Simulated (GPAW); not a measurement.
## Work function of Ga2SSe monolayer at several levels

Wanted: work functions and dipole of Ga2SSe monolayer, with the cost of each level. Where a layer proves gapped, the work function hangs on where the smearing puts the Fermi level, and the band edges take its place.

Method: GPAW, PAW setups; layer in a repeated cell with vacuum, relaxation of atoms and in-plane cell, in the first sound run; inputs show where later runs differ, in GPAW 26.7.0.

Most raw output is cut from this account.

### 1. The structure

The cell holds 4 atoms: 1 Se, 2 Ga and 1 S. Cell: a = 3.705 Å, b = 3.705 Å, c = 18.480 Å, α = 90.0°, β = 90.0°, γ = 120.0°. Vacuum lies along c.

### 2. Relaxing the atoms

The atoms are relaxed first, since the surface dipole, and with it the work function, follows the positions of the outer layers.

run.py reads:

```python
import json
import numpy as np
from ase import Atoms
from ase.filters import FrechetCellFilter
from ase.optimize import BFGS
from gpaw import GPAW, PW

slab = Atoms(
    ['Se', 'Ga', 'Ga', 'S'],
    positions=[
        [-0.00000, 2.13908, 7.00000],
        [0.00000, 0.00000, 8.19450],
        [0.00000, 0.00000, 10.63450],
        [-0.00000, 2.13908, 11.47968]],
    cell=[[3.705, 0.0, 0.0], [-1.8525, 3.20862, 0.0], [0.0, 0.0, 18.4797]],
    pbc=[True, True, True])

slab.calc = GPAW(mode=PW(600), xc='PBE', kpts={'size': (9, 9, 1), 'gamma': True},
                 occupations={'name': 'fermi-dirac', 'width': 0.05}, nbands='200%',
                 convergence={'density': 1e-05}, maxiter=200,
                 symmetry={'tolerance': 1e-3}, txt='slab.txt')
result = {}
# The in-plane cell is free; stress needs a cell that repeats along all three vectors
path = []
opt = BFGS(FrechetCellFilter(slab, mask=[1, 1, 0, 0, 0, 1]), maxstep=0.2)
opt.attach(lambda: path.append((slab.get_potential_energy(), slab.positions.tolist(), slab.get_forces().tolist())))
result['relaxed'] = bool(opt.run(fmax=0.02, steps=45))
result['path'] = path
result['cell'] = slab.cell.tolist()
print('in-plane lattice', slab.cell.cellpar().round(4)[[0, 1, 5]])
energy = slab.get_potential_energy()
fermi = slab.calc.get_fermi_level()
v = slab.calc.get_electrostatic_potential().mean((0, 1)) - fermi
n = slab.calc.get_pseudo_density().mean((0, 1))
L = slab.cell[2, 2]
z = np.arange(len(v)) * L / len(v)
low, high = slab.positions[:, 2].min(), slab.positions[:, 2].max()
below, above = np.interp([low - 4.8, high + 4.8], z, v)
slopes = [np.interp(x, z, np.gradient(v, z)) for x in (low - 4.8, high + 4.8)]
eps = np.array([[slab.calc.get_eigenvalues(k, s) for k in range(len(slab.calc.get_ibz_k_points()))]
                for s in range(slab.calc.get_number_of_spins())]) - fermi
top, bottom = eps[eps < 0].max(), eps[eps > 0].min()
dipole = slab.get_dipole_moment()[2]
print(f'energy {energy:.4f} eV, Fermi level {fermi:.4f} eV, dipole {dipole:.5f} e A')
print(f'potential 4.8 A off the faces, from the Fermi level: lower {below:.4f} eV, upper {above:.4f} eV')
print(f'slope of the potential there: lower {slopes[0]:.5f}, upper {slopes[1]:.5f} eV/A')
print(f'nearest levels on the mesh: {top:.4f} and {bottom:.4f} eV')
print('magnetic moment', round(slab.get_magnetic_moment(), 3))
result.update(energy=energy, fermi=fermi, dipole=dipole, below=below, above=above, slopes=slopes, edges=[top, bottom],
              z=z.tolist(), v=v.tolist(), n=n.tolist(), positions=slab.positions.tolist(),
              forces=slab.get_forces(apply_constraint=False).tolist(), moments=slab.get_magnetic_moments().tolist())
json.dump(result, open('result.json', 'w'))
```

Started as:

```sh
$ OMP_NUM_THREADS=1 OPENBLAS_NUM_THREADS=1 python run.py
```

Run time: 7.5 min. Hardware: 1 thread of Arm Neoverse V1, shared host; peak memory 0.4 GiB.

Numbers from this step:

```yaml
dipole_along_the_normal: -0.02918 e·Å
levels_nearest_the_fermi_level_on_the_mesh: -1.096, 0.9215 eV from the Fermi level
```

The electrostatic potential energy of an electron (without an applied field's), less the Fermi level, planar mean oscillates, so the rows of the table below give means over windows of 1 Å about each position, cut where the curve ends. Its maxima inside the range that stand out by 2 % of the span (Å: eV): 7.6: -7.42, 9.3: 1.84, 11.1: -8.74. Its minima: 7.0: -16.3, 8.1: -9.93, 10.6: -10.2, 11.6: -14.6.

Table of electrostatic potential energy of an electron (without an applied field's), less the Fermi level, planar mean by z; means over each step:

| z (Å) | electrostatic potential energy of an electron (without an applied field's), less the Fermi level, planar mean (eV) |
| --- | --- |
| 0 | 4.95 |
| 1 | 4.94 |
| 2 | 4.91 |
| 3 | 4.89 |
| 4 | 4.85 |
| 5 | 4.63 |
| 6 | 0.854 |
| 7 | -12.2 |
| 8 | -8.41 |
| 9 | -0.302 |
| 10 | -2.83 |
| 11 | -10.0 |
| 12 | -6.81 |
| 13 | 4.17 |
| 14 | 5.02 |
| 15 | 5.04 |
| 16 | 5.02 |
| 17 | 4.99 |
| 18 | 4.97 |

The pseudo valence density, planar mean oscillates, so the rows of the table below give means over windows of 1 Å about each position, cut where the curve ends. Its maxima inside the range that stand out by 2 % of the span (Å: e/Å³): 6.5: 0.313, 7.4: 0.412, 8.6: 0.154, 10.0: 0.156, 11.3: 0.424. Its minima: 6.9: 0.192, 8.3: 0.0539, 9.3: 0.0990, 10.6: 0.0569.

The pseudo valence density, planar mean by z; means over each step:

| z (Å) | pseudo valence density, planar mean (e/Å³) |
| --- | --- |
| 3 | 3.0e-5 |
| 4 | 5.6e-4 |
| 5 | 0.0108 |
| 6 | 0.150 |
| 7 | 0.302 |
| 8 | 0.173 |
| 9 | 0.122 |
| 10 | 0.122 |
| 11 | 0.276 |
| 12 | 0.284 |
| 13 | 0.0474 |
| 14 | 0.00229 |
| 15 | 1.1e-4 |
| 16 | 5.8e-6 |

The relaxation lowered the energy of the cell by 0.209 eV (energies extrapolated to zero smearing; the optimiser's log prints free energies). The largest force left on a free atom is 0.0079 eV/Å.

### 3. Plane waves, PBE

With the geometry fixed, the planar mean of the potential gives the vacuum level on each side.

This step: GPAW, PAW setups; slab in vacuum (GPAW 26.7.0).

The cell differs from the one that the last finished run ended in (c 18.480 → 18.748 Å).

Changes to run.py since step 2:

```diff
@@ -3,4 +3,2 @@
 from ase import Atoms
-from ase.filters import FrechetCellFilter
-from ase.optimize import BFGS
 from gpaw import GPAW, PW
@@ -10,22 +8,15 @@
     positions=[
-        [-0.00000, 2.13908, 7.00000],
-        [0.00000, 0.00000, 8.19450],
-        [0.00000, 0.00000, 10.63450],
-        [-0.00000, 2.13908, 11.47968]],
-    cell=[[3.705, 0.0, 0.0], [-1.8525, 3.20862, 0.0], [0.0, 0.0, 18.4797]],
-    pbc=[True, True, True])
+        [0.00000, 2.15534, 7.00000],
+        [0.00000, 0.00000, 8.21950],
+        [-0.00000, -0.00000, 10.69592],
+        [0.00000, 2.15534, 11.74851]],
+    cell=[[3.73316, 0.0, 0.0], [-1.86658, 3.23301, 0.0], [0.0, 0.0, 18.7485]],
+    pbc=[True, True, False])
 
-slab.calc = GPAW(mode=PW(600), xc='PBE', kpts={'size': (9, 9, 1), 'gamma': True},
+slab.calc = GPAW(mode=PW(400), xc='PBE', kpts={'size': (9, 9, 1), 'gamma': True},
                  occupations={'name': 'fermi-dirac', 'width': 0.05}, nbands='200%',
                  convergence={'density': 1e-05}, maxiter=200,
+                 poissonsolver={'dipolelayer': 'xy'},
                  symmetry={'tolerance': 1e-3}, txt='slab.txt')
 result = {}
-# The in-plane cell is free; stress needs a cell that repeats along all three vectors
-path = []
-opt = BFGS(FrechetCellFilter(slab, mask=[1, 1, 0, 0, 0, 1]), maxstep=0.2)
-opt.attach(lambda: path.append((slab.get_potential_energy(), slab.positions.tolist(), slab.get_forces().tolist())))
-result['relaxed'] = bool(opt.run(fmax=0.02, steps=45))
-result['path'] = path
-result['cell'] = slab.cell.tolist()
-print('in-plane lattice', slab.cell.cellpar().round(4)[[0, 1, 5]])
 energy = slab.get_potential_energy()
```

Wall time 22 s (1 thread); peak memory 0.19 GiB.

Numbers from this step:

| Quantity | Value |
| --- | --- |
| dipole along the normal | -0.01889 e·Å |
| levels nearest the Fermi level on the mesh | -1.069, 0.9516 eV from the Fermi level |
| upper work function | 5.128 eV |
| lower work function | 4.847 eV |
| upper ionisation energy | 6.196 eV |

Electrostatic potential energy of an electron (without an applied field's), less the Fermi level, planar mean against z:

| z (Å) | electrostatic potential energy of an electron (without an applied field's), less the Fermi level, planar mean (eV) |
| --- | --- |
| 0.0 | 4.99 |
| 0.5 | 4.85 |
| 1.0 | 4.85 |
| 1.5 | 4.85 |
| 2.0 | 4.85 |
| 2.5 | 4.85 |
| 3.0 | 4.85 |
| 3.5 | 4.85 |
| 4.0 | 4.84 |
| 4.5 | 4.82 |
| 5.0 | 4.73 |
| 5.5 | 4.33 |
| 6.0 | 2.58 |
| 6.5 | -4.40 |
| 7.0 | -16.1 |
| 7.5 | -8.48 |
| 8.0 | -9.14 |
| 8.5 | -7.02 |
| 9.0 | -0.103 |
| 9.5 | 1.84 |
| 10.0 | -0.970 |
| 10.5 | -8.39 |
| 11.0 | -9.24 |
| 11.5 | -12.1 |
| 12.0 | -9.31 |
| 12.5 | 1.33 |
| 13.0 | 4.30 |
| 13.5 | 4.95 |
| 14.0 | 5.09 |
| 14.5 | 5.12 |
| 15.0 | 5.13 |
| 15.5 | 5.13 |
| 16.0 | 5.13 |
| 16.5 | 5.13 |
| 17.0 | 5.13 |
| 17.5 | 5.13 |
| 18.0 | 5.13 |
| 18.5 | 5.08 |

Pseudo valence density, planar mean against z:

| z (Å) | pseudo valence density, planar mean (e/Å³) |
| --- | --- |
| 0.00 | -1.2e-6 |
| 0.42 | -1.2e-6 |
| 1.04 | 1.3e-6 |
| 1.46 | 1.4e-6 |
| 2.08 | 4.3e-7 |
| 2.50 | 3.5e-6 |
| 2.92 | 1.3e-5 |
| 3.54 | 7.7e-5 |
| 3.96 | 2.6e-4 |
| 4.58 | 0.00162 |
| 5.00 | 0.00558 |
| 5.42 | 0.0194 |
| 6.04 | 0.116 |
| 6.46 | 0.279 |
| 7.08 | 0.222 |
| 7.50 | 0.411 |
| 7.92 | 0.226 |
| 8.54 | 0.117 |
| 8.96 | 0.138 |
| 9.58 | 0.101 |
| 10.00 | 0.144 |
| 10.62 | 0.0563 |
| 11.04 | 0.295 |
| 11.46 | 0.417 |
| 12.08 | 0.321 |
| 12.50 | 0.175 |
| 13.12 | 0.0297 |
| 13.54 | 0.00809 |
| 13.96 | 0.00222 |
| 14.58 | 3.3e-4 |
| 15.00 | 9.7e-5 |
| 15.62 | 1.4e-5 |
| 16.04 | 4.3e-6 |
| 16.46 | 1.4e-6 |
| 17.08 | 0 |
| 17.50 | -6.5e-7 |
| 18.12 | 1.1e-6 |
| 18.54 | 1.2e-6 |

The layer is gapped, so the Fermi level lies somewhere inside the gap, set by smearing and numerics, and these work functions are no property of the material; the band edges below the vacuum level are. The potential is flat to 6.4e-5 eV/Å where it is read, so the vacuum is wide enough.

### 4. Self-consistent run: xc = "vdW-DF2"

The same geometry under vdW-DF2, to see how far the functional moves the levels against the vacuum (the van der Waals functionals take revPBE setups).

Changes to run.py since step 3:

```diff
@@ -15,3 +15,3 @@
 
-slab.calc = GPAW(mode=PW(400), xc='PBE', kpts={'size': (9, 9, 1), 'gamma': True},
+slab.calc = GPAW(mode=PW(400), xc='vdW-DF2', kpts={'size': (9, 9, 1), 'gamma': True},
                  occupations={'name': 'fermi-dirac', 'width': 0.05}, nbands='200%',
```

Run time: 32 s. Hardware: 1 thread; peak memory 0.34 GiB.

Numbers from this step:

```yaml
dipole_along_the_normal: -0.02153 e·Å
levels_nearest_the_fermi_level_on_the_mesh: -1.025, 0.9040 eV from the Fermi level
upper_work_function: 5.575 eV
lower_work_function: 5.255 eV
upper_ionisation_energy: 6.601 eV
```

Electrostatic potential energy of an electron (without an applied field's), less the Fermi level, planar mean against z:

```csv
z (Å),"electrostatic potential energy of an electron (without an applied field's), less the Fermi level, planar mean (eV)"
0.0,5.42
0.5,5.26
1.0,5.26
1.5,5.26
2.0,5.26
2.5,5.26
3.0,5.25
3.5,5.25
4.0,5.25
4.5,5.22
5.0,5.11
5.5,4.65
6.0,2.79
6.5,-4.28
7.0,-16.0
7.5,-8.42
8.0,-9.12
8.5,-7.05
9.0,-0.181
9.5,1.73
10.0,-1.02
10.5,-8.36
11.0,-9.11
11.5,-11.9
12.0,-9.09
12.5,1.60
13.0,4.65
13.5,5.36
14.0,5.53
14.5,5.56
15.0,5.57
15.5,5.57
16.0,5.57
16.5,5.58
17.0,5.58
17.5,5.58
18.0,5.58
18.5,5.52
```

Table of pseudo valence density, planar mean by z:

```csv
z (Å),"pseudo valence density, planar mean (e/Å³)"
0.00,-9.8e-7
0.42,-9.5e-7
1.04,1.9e-6
1.46,2.4e-6
2.08,3.1e-6
2.50,8.4e-6
2.92,2.2e-5
3.54,1.1e-4
3.96,3.4e-4
4.58,0.00197
5.00,0.00636
5.42,0.0207
6.04,0.116
6.46,0.278
7.08,0.221
7.50,0.412
7.92,0.226
8.54,0.117
8.96,0.138
9.58,0.0988
10.00,0.144
10.62,0.0556
11.04,0.296
11.46,0.419
12.08,0.320
12.50,0.174
13.12,0.0307
13.54,0.00888
13.96,0.00259
14.58,4.2e-4
15.00,1.2e-4
15.62,2.1e-5
16.04,7.7e-6
16.46,3.3e-6
17.08,4.8e-7
17.50,0
18.12,1.3e-6
18.54,1.4e-6
```

Force by atom:

```csv
atom,x (eV/Å),y (eV/Å),z (eV/Å),size
Se1,0.000,0.000,-0.495,0.495
Ga2,0.000,0.000,0.137,0.137
Ga3,0.000,0.000,-0.016,0.016
S4,0.000,0.000,0.374,0.374
```

The highest filled level lies 1.03 eV under the Fermi level, so the ionisation energy from the upper face is 5.575 + 1.03 = 6.601 eV, against 6.196 eV in the base run.

### 5. OptPBE vdW: xc = "optPBE-vdW"

The same geometry under optPBE-vdW, to see how far the functional moves the levels against the vacuum (the van der Waals functionals take revPBE setups).

Changes to run.py since step 4:

```diff
@@ -15,3 +15,3 @@
 
-slab.calc = GPAW(mode=PW(400), xc='vdW-DF2', kpts={'size': (9, 9, 1), 'gamma': True},
+slab.calc = GPAW(mode=PW(400), xc='optPBE-vdW', kpts={'size': (9, 9, 1), 'gamma': True},
                  occupations={'name': 'fermi-dirac', 'width': 0.05}, nbands='200%',
```

Elapsed: 31 s, on 1 thread; peak memory 0.34 GiB.

This step gave:

```
dipole along the normal                    : -0.01930 e·Å
levels nearest the Fermi level on the mesh : -1.072, 0.9678 eV from the Fermi level
upper work function                        : 5.361 eV
lower work function                        : 5.074 eV
upper ionisation energy                    : 6.432 eV
```

The electrostatic potential energy of an electron (without an applied field's), less the Fermi level, planar mean oscillates, so the rows of the table below give means over windows of 1 Å about each position, cut where the curve ends. Its maxima inside the range that stand out by 2 % of the span (Å: eV): 7.7: -7.36, 9.5: 1.84, 11.1: -8.66. Its minima: 7.0: -16.1, 8.2: -9.83, 10.7: -10.2, 11.7: -14.3.

The electrostatic potential energy of an electron (without an applied field's), less the Fermi level, planar mean by z; means over each step:

z (Å), electrostatic potential energy of an electron (without an applied field's), less the Fermi level, planar mean (eV) and a bar from the least value:
```
        0        5.1 ##############################
        1        5.1 ##############################
        2        5.1 ##############################
        3        5.1 ##############################
        4        5.1 #############################
        5        4.9 #############################
        6        1.8 ########################
        7      -11.9 
        8       -8.5 ######
        9       -1.0 ###################
       10       -1.9 #################
       11       -9.6 ####
       12       -8.0 #######
       13        4.1 ############################
       14        5.3 ##############################
       15        5.4 ##############################
       16        5.4 ##############################
       17        5.4 ##############################
       18        5.4 ##############################
```

The highest filled level lies 1.07 eV under the Fermi level, so the ionisation energy from the upper face is 5.361 + 1.07 = 6.432 eV, against 6.196 eV in the base run.

### 6. Self-consistent run: xc = "RPBE"

The same geometry under RPBE, to see how far the functional moves the levels against the vacuum.

Changes to run.py since step 5:

```diff
@@ -15,3 +15,3 @@
 
-slab.calc = GPAW(mode=PW(400), xc='optPBE-vdW', kpts={'size': (9, 9, 1), 'gamma': True},
+slab.calc = GPAW(mode=PW(400), xc='RPBE', kpts={'size': (9, 9, 1), 'gamma': True},
                  occupations={'name': 'fermi-dirac', 'width': 0.05}, nbands='200%',
```

Run time: 23 s. Hardware: 1 thread; peak memory 0.19 GiB.

This step gave:

```yaml
levels_nearest_the_fermi_level_on_the_mesh: -1.074, 1.040 eV from the Fermi level
upper_work_function: 5.048 eV
lower_work_function: 4.762 eV
upper_ionisation_energy: 6.123 eV
```

Table of electrostatic potential energy of an electron (without an applied field's), less the Fermi level, planar mean by z:

```csv
z (Å),"electrostatic potential energy of an electron (without an applied field's), less the Fermi level, planar mean (eV)"
0.0,4.91
0.5,4.76
1.0,4.76
1.5,4.76
2.0,4.76
2.5,4.76
3.0,4.76
3.5,4.76
4.0,4.76
4.5,4.73
5.0,4.64
5.5,4.24
6.0,2.49
6.5,-4.49
7.0,-16.2
7.5,-8.59
8.0,-9.26
8.5,-7.16
9.0,-0.253
9.5,1.70
10.0,-1.12
10.5,-8.53
11.0,-9.36
11.5,-12.2
12.0,-9.40
12.5,1.25
13.0,4.22
13.5,4.86
14.0,5.01
14.5,5.04
15.0,5.05
15.5,5.05
16.0,5.05
16.5,5.05
17.0,5.05
17.5,5.05
18.0,5.05
18.5,5.00
```

The highest filled level lies 1.07 eV under the Fermi level, so the ionisation energy from the upper face is 5.048 + 1.07 = 6.123 eV, against 6.196 eV in the base run.

(Part 1 of 2 ends here.)

[Logs are printed without paths, hosts, clocks, repeated set-up lines and the standing remarks that a program may print on its own settings, such as how far it seeks lower states.]

[Hosts, paths, dates, database ids (printed as entryN), source tags and the programs' standing remarks are cut or masked in the printed files.]
